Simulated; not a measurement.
## Current across vacuum gaps: Rh(111) / 4.75 Å vacuum / Rh(111) and others

The current across several gaps between the same faces, first Rh(111) / 4.75 Å vacuum / Rh(111).

Main program and level: unnamed code; plane-wave DFT, LDA, PAW files; density and current solved under bias between two reservoirs (Landauer), atoms on ideal sites; PAW set soft_1.

Report form: the programs' logs are mostly left out.

## Step 1: Starting point

The cell holds 24 atoms: 24 Rh. Its edges and angles: a = 2.689 Å, b = 2.689 Å, c = 67.056 Å, α = 90.0°, β = 90.0°, γ = 120.0°. It derives from Rh. Regions: left lead, 12 atoms (12 Rh); right lead, 12 atoms (12 Rh). Vacuum lies along c.

## Step 2: The sweep at 4.75 Å

The density is solved on a 8×8 mesh with one point along the slab's normal, since vacuum closes the cell; the transmission takes a finer 24×24 mesh, because tunnelling weighs small parts of the zone. The current is taken at 300 K, and the energy step of 0.036 eV resolves that Fermi function; the density is filled with the wider smearing of 0.1 eV, which the coarser mesh needs. The outer part of each lead acts as a reservoir.

The input, input.yaml:

```yaml
crystal:
  lattice:
    - [2.6891977995, 0.0, 0.0]
    - [-1.3445988998, 2.3289136102, 0.0]
    - [0.0, 0.0, 67.0558577926]
  atoms:
    - { symbol: Rh, position: [0.0, 0.0, 0.1043905817] }
    - { symbol: Rh, position: [0.3333333333, 0.6666666667, 0.1371352349] }
    - { symbol: Rh, position: [0.6666666667, 0.3333333333, 0.1698798881] }
    - { symbol: Rh, position: [0.0, 0.0, 0.2026245413] }
    - { symbol: Rh, position: [0.3333333333, 0.6666666667, 0.2353691945] }
    - { symbol: Rh, position: [0.6666666667, 0.3333333333, 0.2681138477] }
    - { symbol: Rh, position: [0.0, 0.0, 0.3008585009] }
    - { symbol: Rh, position: [0.3333333333, 0.6666666667, 0.3336031541] }
    - { symbol: Rh, position: [0.6666666667, 0.3333333333, 0.3663478073] }
    - { symbol: Rh, position: [0.0, 0.0, 0.3990924605] }
    - { symbol: Rh, position: [0.3333333333, 0.6666666667, 0.4318371137] }
    - { symbol: Rh, position: [0.6666666667, 0.3333333333, 0.4645817669] }
    - { symbol: Rh, position: [0.3333333333, 0.6666666667, 0.5354182331] }
    - { symbol: Rh, position: [0.6666666667, 0.3333333333, 0.5681628863] }
    - { symbol: Rh, position: [0.0, 0.0, 0.6009075395] }
    - { symbol: Rh, position: [0.3333333333, 0.6666666667, 0.6336521927] }
    - { symbol: Rh, position: [0.6666666667, 0.3333333333, 0.6663968459] }
    - { symbol: Rh, position: [0.0, 0.0, 0.6991414991] }
    - { symbol: Rh, position: [0.3333333333, 0.6666666667, 0.7318861523] }
    - { symbol: Rh, position: [0.6666666667, 0.3333333333, 0.7646308055] }
    - { symbol: Rh, position: [0.0, 0.0, 0.7973754587] }
    - { symbol: Rh, position: [0.3333333333, 0.6666666667, 0.8301201119] }
    - { symbol: Rh, position: [0.6666666667, 0.3333333333, 0.8628647651] }
    - { symbol: Rh, position: [0.0, 0.0, 0.8956094183] }
kpoints:
  mp_grid: { grid: [8, 8, 1] }
hamiltonian:
  xc: lda
  pseudopotentials: { kind: paw, paw: { folder: soft_1 }, xc_functional: pbe }
scf:
  occupations: { method: fermi_dirac, width: 0.1 }
  max_iter: 80
output:
  current_voltage:
    leads: [[5, 6], [17, 18]]
    bias: [0.6]
    kmesh: [24, 24]
    de: 0.036
    electrode_ends: [11, 12]
  write_potential: true
  write_density: true
  volumetric_format: npy
  elf: true
```

Run with:

```console
$ dft run input.yaml --threads 4 --pin off --max-ram 15360MiB --backend cpu --events-out ev --progress --plain --runs-dir out
```

The job ended after 6.6 min (4 threads of Arm Neoverse V1, shared host; peak memory 3.5 GiB).

This step gave:

```yaml
free_energy: -150684.1808 eV
energy_at_zero_smearing: -150683.5415 eV
fermi_energy: 16.18 eV
conductance_at_0_v: 1.45e14 S/m²
conductance_at_0_v_per_cell: 0.1169 G₀
current_at_0p6_v: 5.12e-6 A
voltage_drop_at_0p6_v: 0.5790 V
cell_area: 6.263 Å²
i_v_at_the_lowest_positive_bias_per_cell: 0.1101 G₀
```

Cell area 6.263 Å². Current through one cell, I against bias:

| bias (V) | current through one cell, I (μA) |
| --- | --- |
| 0.000 | 0 |
| 0.600 | 5.12 |

Curves for up to five of the biases; the window between the two Fermi levels is ±V/2. The transmission per spin, zone mean by energy, zero at the mean Fermi level; read off at these points:

| energy (eV) | 0 V | 0.6 V |
| --- | --- | --- |
| -0.576 | - | 0.114 |
| -0.540 | - | 0.111 |
| -0.504 | - | 0.130 |
| -0.468 | - | 0.106 |
| -0.432 | - | 0.100 |
| -0.396 | - | 0.105 |
| -0.360 | - | 0.111 |
| -0.324 | - | 0.122 |
| -0.288 | 0.126 | 0.120 |
| -0.252 | 0.134 | 0.116 |
| -0.216 | 0.149 | 0.120 |
| -0.180 | 0.134 | 0.116 |
| -0.144 | 0.117 | 0.115 |
| -0.108 | 0.117 | 0.116 |
| -0.072 | 0.118 | 0.113 |
| -0.036 | 0.111 | 0.113 |
| 0.000 | 0.118 | 0.111 |
| 0.036 | 0.116 | 0.112 |
| 0.072 | 0.125 | 0.119 |
| 0.108 | 0.119 | 0.106 |
| 0.144 | 0.119 | 0.100 |
| 0.180 | 0.120 | 0.0987 |
| 0.216 | 0.116 | 0.101 |
| 0.252 | 0.113 | 0.0954 |
| 0.288 | 0.111 | 0.0952 |
| 0.324 | - | 0.0941 |
| 0.360 | - | 0.0975 |
| 0.396 | - | 0.0935 |
| 0.432 | - | 0.0944 |
| 0.468 | - | 0.0930 |
| 0.504 | - | 0.0887 |
| 0.540 | - | 0.0885 |
| 0.576 | - | 0.0906 |

Open channels of the leads at 0 V, zone mean against energy, zero at the Fermi level:

| energy (eV) | channels left | channels right |
| --- | --- | --- |
| -0.288 | 1.73 | 1.73 |
| -0.252 | 1.62 | 1.62 |
| -0.216 | 1.73 | 1.73 |
| -0.180 | 1.75 | 1.75 |
| -0.144 | 1.73 | 1.73 |
| -0.108 | 1.73 | 1.73 |
| -0.072 | 1.71 | 1.71 |
| -0.036 | 1.74 | 1.74 |
| 0.000 | 1.76 | 1.76 |
| 0.036 | 1.81 | 1.81 |
| 0.072 | 1.75 | 1.75 |
| 0.108 | 1.90 | 1.90 |
| 0.144 | 1.91 | 1.91 |
| 0.180 | 1.90 | 1.90 |
| 0.216 | 1.91 | 1.91 |
| 0.252 | 1.90 | 1.90 |
| 0.288 | 1.93 | 1.93 |

The Hartree potential energy less that at 0 V, planar mean, 0.6 V by z:

z (Å), Hartree potential energy less that at 0 V, planar mean, 0.6 V (eV) and a bar from the least value:
```
        0      0.000 ###############
        2      0.112 #####################
        4      0.223 ##########################
        6      0.299 ##############################
        8      0.299 ##############################
       10      0.298 ##############################
       12      0.297 ##############################
       14      0.296 ##############################
       16      0.296 ##############################
       18      0.297 ##############################
       20      0.294 ##############################
       22      0.292 ##############################
       24      0.289 #############################
       26      0.286 #############################
       28      0.287 #############################
       30      0.285 #############################
       32      0.280 #############################
       34     -0.108 ##########
       36     -0.293 
       38     -0.297 
       40     -0.292 
       42     -0.290 #
       44     -0.287 #
       46     -0.286 #
       48     -0.288 #
       50     -0.292 
       52     -0.295 
       54     -0.298 
       56     -0.300 
       58     -0.301 
       60     -0.300 
       62     -0.275 #
       64     -0.171 #######
       66     -0.059 ############
```

Valence density in the ca plane at fractional y = 0.000, with atoms of Rh within 0.2 Å of it. It is the smooth field of the valence electrons, not physical close to the nuclei.

Ten steps, logarithmic in the rise over the least value, from '0' (0 e/Å³) to '9' (13 e/Å³), each cell a mean:
```
22211222224899742222211222224799841000000000
33222333223677532333222233223677631000000000
44322344322344322344322344322344321000000000
55433455422232223455433455422222210000000000
55323455322333222455423455422333211000000000
43322343323566432343322344323566521000000000
22222222224798742222222222224788741000000000
22211222225899842222211222225899842000000000
```
Columns run along c (16.0 Å, from fractional 0.73 to 0.97 of the cell), rows up along a (2.7 Å). Atoms in or near the plane, at fractional coordinates: Rh at (0.80, 0.00), Rh at (0.90, 0.00).

ELF in the ca plane at fractional y = 0.000, with atoms of Rh within 0.2 Å of it. It is the smooth field of the valence electrons, not physical close to the nuclei.

Ten even steps from '0' (0.00) to '9' (0.75), each cell a mean:
```
33222233334899733333222233334799842100000000
33222233333677533333222233233577632100000000
44333344333344333344333344323344322110000000
55333455423333332455333355423333332110000000
54333355333333332454333355323233332110000000
33232333333466433333322333233466532110000000
33222233334798633333222233334788742100000000
33222233334899733333222233334799842100000000
```
Columns run along c (16.0 Å, from fractional 0.73 to 0.97 of the cell), rows up along a (2.7 Å). Atoms in or near the plane, at fractional coordinates: Rh at (0.80, 0.00), Rh at (0.90, 0.00).

Electrostatic potential energy in the ca plane at fractional y = 0.000, with atoms of Rh within 0.2 Å of it. With pseudopotentials it is smooth inside the atoms' cores, unlike the true potential.

Ten even steps from '0' (-54 eV) to '9' (22 eV), each cell a mean:
```
99999999996100279999999999997200279999999999
88999888998422589888999988898522589999999999
66899766899867899866899866899877899999999999
45788645799999998755788755799999999999999999
56898756899888999755798755799888899999999999
77899877898644689877899877898644689999999999
99999999997200379999999999997300379999999999
99999999996000269999999999996100169999999999
```
Columns run along c (16.0 Å, from fractional 0.73 to 0.97 of the cell; values clipped at the 3rd and 97th percentile), rows up along a (2.7 Å). Atoms in or near the plane, at fractional coordinates: Rh at (0.80, 0.00), Rh at (0.90, 0.00).

I/V at 0.6 V is 0.1101 G0 per cell.

By hand: at 0.6 V the transmission averages 0.110 per spin between −V/2 and V/2, so I ≈ G0 T V = 7.748×10⁻⁵ S × 0.110 × 0.6 V = 5.1e-6 A, against 5.1e-6 A from the program's sum.

## Step 3: Gap of 6.5 Å, plane to plane

The electrodes are moved to 6.5 Å; the physical settings stay.

The cell differs from the one that the last finished run ended in (c 67.056 → 68.806 Å).

The input, input.yaml:

```yaml
crystal:
  lattice:
    - [2.6891977995, 0.0, 0.0]
    - [-1.3445988998, 2.3289136102, 0.0]
    - [0.0, 0.0, 68.8058577926]
  atoms:
    - { symbol: Rh, position: [0.0, 0.0, 0.101735524] }
    - { symbol: Rh, position: [0.3333333333, 0.6666666667, 0.1336473536] }
    - { symbol: Rh, position: [0.6666666667, 0.3333333333, 0.1655591832] }
    - { symbol: Rh, position: [0.0, 0.0, 0.1974710128] }
    - { symbol: Rh, position: [0.3333333333, 0.6666666667, 0.2293828424] }
    - { symbol: Rh, position: [0.6666666667, 0.3333333333, 0.261294672] }
    - { symbol: Rh, position: [0.0, 0.0, 0.2932065016] }
    - { symbol: Rh, position: [0.3333333333, 0.6666666667, 0.3251183312] }
    - { symbol: Rh, position: [0.6666666667, 0.3333333333, 0.3570301608] }
    - { symbol: Rh, position: [0.0, 0.0, 0.3889419904] }
    - { symbol: Rh, position: [0.3333333333, 0.6666666667, 0.42085382] }
    - { symbol: Rh, position: [0.6666666667, 0.3333333333, 0.4527656495] }
    - { symbol: Rh, position: [0.3333333333, 0.6666666667, 0.5472343505] }
    - { symbol: Rh, position: [0.6666666667, 0.3333333333, 0.57914618] }
    - { symbol: Rh, position: [0.0, 0.0, 0.6110580096] }
    - { symbol: Rh, position: [0.3333333333, 0.6666666667, 0.6429698392] }
    - { symbol: Rh, position: [0.6666666667, 0.3333333333, 0.6748816688] }
    - { symbol: Rh, position: [0.0, 0.0, 0.7067934984] }
    - { symbol: Rh, position: [0.3333333333, 0.6666666667, 0.738705328] }
    - { symbol: Rh, position: [0.6666666667, 0.3333333333, 0.7706171576] }
    - { symbol: Rh, position: [0.0, 0.0, 0.8025289872] }
    - { symbol: Rh, position: [0.3333333333, 0.6666666667, 0.8344408168] }
    - { symbol: Rh, position: [0.6666666667, 0.3333333333, 0.8663526464] }
    - { symbol: Rh, position: [0.0, 0.0, 0.898264476] }
kpoints:
  mp_grid: { grid: [8, 8, 1] }
hamiltonian:
  xc: lda
  pseudopotentials: { kind: paw, paw: { folder: soft_1 }, xc_functional: pbe }
scf:
  occupations: { method: fermi_dirac, width: 0.1 }
  max_iter: 80
output:
  current_voltage:
    leads: [[5, 6], [17, 18]]
    bias: [0.6]
    kmesh: [24, 24]
    de: 0.036
    electrode_ends: [11, 12]
  write_potential: true
  write_density: true
  volumetric_format: npy
```

The job ended after 6.4 min (4 threads; peak memory 3.3 GiB).

This step gave:

```yaml
free_energy: -150684.1197 eV
energy_at_zero_smearing: -150683.4806 eV
fermi_energy: 15.64 eV
conductance_at_0_v: 1.16e13 S/m²
conductance_at_0_v_per_cell: 0.009398 G₀
current_at_0p6_v: 1.88e-7 A
voltage_drop_at_0p6_v: 0.5985 V
i_v_at_the_lowest_positive_bias_per_cell: 0.004034 G₀
```

Cell area 6.263 Å². Current through one cell, I against bias:

| bias (V) | current through one cell, I (nA) |
| --- | --- |
| 0.000 | 0 |
| 0.600 | 188 |

I/V at 0.6 V is 0.004034 G0 per cell, against 0.1101 at 4.75 Å. The conductance at 0 V is 2.3 times that: the 0 V transmission averaged over ±0.3 eV is 0.0052; the step from there to 0.0040 is the change of the transmission under bias.

## Step 4: Gap of 3.25 Å, plane to plane

The electrodes are moved to 3.25 Å; the physical settings stay.

The cell differs from the one that the last finished run ended in (c 68.806 → 65.556 Å).

The input, input.yaml:

```yaml
crystal:
  lattice:
    - [2.6891977995, 0.0, 0.0]
    - [-1.3445988998, 2.3289136102, 0.0]
    - [0.0, 0.0, 65.5558577926]
  atoms:
    - { symbol: Rh, position: [0.0, 0.0, 0.1067791687] }
    - { symbol: Rh, position: [0.3333333333, 0.6666666667, 0.1402730605] }
    - { symbol: Rh, position: [0.6666666667, 0.3333333333, 0.1737669524] }
    - { symbol: Rh, position: [0.0, 0.0, 0.2072608442] }
    - { symbol: Rh, position: [0.3333333333, 0.6666666667, 0.240754736] }
    - { symbol: Rh, position: [0.6666666667, 0.3333333333, 0.2742486278] }
    - { symbol: Rh, position: [0.0, 0.0, 0.3077425196] }
    - { symbol: Rh, position: [0.3333333333, 0.6666666667, 0.3412364114] }
    - { symbol: Rh, position: [0.6666666667, 0.3333333333, 0.3747303032] }
    - { symbol: Rh, position: [0.0, 0.0, 0.4082241951] }
    - { symbol: Rh, position: [0.3333333333, 0.6666666667, 0.4417180869] }
    - { symbol: Rh, position: [0.6666666667, 0.3333333333, 0.4752119787] }
    - { symbol: Rh, position: [0.3333333333, 0.6666666667, 0.5247880213] }
    - { symbol: Rh, position: [0.6666666667, 0.3333333333, 0.5582819131] }
    - { symbol: Rh, position: [0.0, 0.0, 0.5917758049] }
    - { symbol: Rh, position: [0.3333333333, 0.6666666667, 0.6252696968] }
    - { symbol: Rh, position: [0.6666666667, 0.3333333333, 0.6587635886] }
    - { symbol: Rh, position: [0.0, 0.0, 0.6922574804] }
    - { symbol: Rh, position: [0.3333333333, 0.6666666667, 0.7257513722] }
    - { symbol: Rh, position: [0.6666666667, 0.3333333333, 0.759245264] }
    - { symbol: Rh, position: [0.0, 0.0, 0.7927391558] }
    - { symbol: Rh, position: [0.3333333333, 0.6666666667, 0.8262330476] }
    - { symbol: Rh, position: [0.6666666667, 0.3333333333, 0.8597269395] }
    - { symbol: Rh, position: [0.0, 0.0, 0.8932208313] }
kpoints:
  mp_grid: { grid: [8, 8, 1] }
hamiltonian:
  xc: lda
  pseudopotentials: { kind: paw, paw: { folder: soft_1 }, xc_functional: pbe }
scf:
  occupations: { method: fermi_dirac, width: 0.1 }
  max_iter: 80
output:
  current_voltage:
    leads: [[5, 6], [17, 18]]
    bias: [0.6]
    kmesh: [24, 24]
    de: 0.036
    electrode_ends: [11, 12]
  write_potential: true
  write_density: true
  volumetric_format: npy
```

Elapsed: 6.4 min, on 4 threads; peak memory 3 GiB; 21 min of CPU time.

This step gave:

- free energy: -150684.8161 eV
- energy at zero smearing: -150684.1783 eV
- Fermi energy: 16.68 eV
- conductance at 0 V: 1.05e15 S/m²
- conductance at 0 V per cell: 0.8489 G₀
- current at 0.6 V: 3.44e-5 A
- voltage drop at 0.6 V: 0.4480 V
- I/V at the lowest positive bias, per cell: 0.7405 G₀

Cell area 6.263 Å². Table of current through one cell, I by bias:

| bias (V) | current through one cell, I (μA) |
| --- | --- |
| 0.000 | 0 |
| 0.600 | 34.4 |

I/V at 0.6 V is 0.7405 G0 per cell, against 0.004034 at 6.5 Å.

By hand for the two widest gaps: β = ln(0.110/0.00403) / (6.5 − 4.75) Å = 1.89 Å⁻¹, and ħ²β²/8m = 0.9525 eV Å² × β² = 3.40 eV.

## Step 5: Cost and result by level

Times are for 4 threads of Arm Neoverse V1, shared host. The series side by side:

| no. | gap (A, plane to plane) | I/V at the lowest positive bias, per cell (G₀) | current at 0.6 V (A) | time | memory (GiB) |
| --- | --- | --- | --- | --- | --- |
| 1 | 3.25 | 0.7405 | 3.44e-5 | 6.4 min | 3.0 |
| 2 | 4.75 | 0.1101 | 5.12e-6 | 6.6 min | 3.5 |
| 3 | 6.5 | 0.004034 | 1.88e-7 | 6.4 min | 3.3 |

The runs together. Transmission per spin at 0 V, zone mean against energy, zero at the Fermi level:

| energy (eV) | 3.25 | 4.75 | 6.5 |
| --- | --- | --- | --- |
| -0.288 | 0.791 | 0.126 | 0.00382 |
| -0.252 | 0.790 | 0.134 | 0.00368 |
| -0.216 | 0.818 | 0.149 | 0.00480 |
| -0.180 | 0.825 | 0.134 | 0.00318 |
| -0.144 | 0.834 | 0.117 | 0.00272 |
| -0.108 | 0.813 | 0.117 | 0.00350 |
| -0.072 | 0.823 | 0.118 | 0.0105 |
| -0.036 | 0.836 | 0.111 | 0.0124 |
| 0.000 | 0.847 | 0.118 | 0.0103 |
| 0.036 | 0.860 | 0.116 | 0.00700 |
| 0.072 | 0.870 | 0.125 | 0.00524 |
| 0.108 | 0.875 | 0.119 | 0.00423 |
| 0.144 | 0.853 | 0.119 | 0.00379 |
| 0.180 | 0.851 | 0.120 | 0.00356 |
| 0.216 | 0.841 | 0.116 | 0.00343 |
| 0.252 | 0.857 | 0.113 | 0.00337 |
| 0.288 | 0.822 | 0.111 | 0.00337 |

## Step 6: Summary of results

```json
{
 "I/V at 0.6 V, gap 3.25 Å": "0.7405 G0 per cell",
 "I/V at 0.6 V, gap 4.75 Å": "0.1101 G0 per cell",
 "I/V at 0.6 V, gap 6.5 Å": "0.004034 G0 per cell",
 "decay constant β over all gaps": "1.61 Å⁻¹",
 "decay constant β between the two widest gaps": "1.89 Å⁻¹",
 "apparent barrier ħ²β²/8m from the widest gaps": "3.40 eV"
}
```

Between the two widest gaps the current (at 0.6 V) falls by a factor of 6.6 per ångström (β = 1.9 Å⁻¹), an apparent barrier of 3.4 eV. The gaps are counted from plane to plane of nuclei. Over all gaps β is 1.6 Å⁻¹, lower, since the current saturates towards contact (0.74 G0 per cell at 3.25 Å). An apparent barrier under the work function is expected while the two surface potentials overlap. The conductance at 0 V is 2.3 times I/V at 6.5 Å. At 6.5 Å the 0 V transmission averaged over ±0.3 eV is 0.0052; the step from there to 0.0040 is the change of the transmission under bias. The decay is taken from the current. At 0.6 V the share of the bias that falls between the cuts in the two leads rises from 75 % at 3.25 Å to 99.7 % at 6.5 Å. On every other k-point the current at 6.5 Å differs by up to 6.9 % (at 0.6 V), a sign, though no proof, that the mesh serves.

[Logs are printed without paths, hosts, clocks, repeated set-up lines and the standing remarks that a program may print on its own settings, such as how far it seeks lower states.]

[Hosts, paths, dates, database ids (printed as entryN), source tags and the programs' standing remarks are cut or masked in the printed files.]
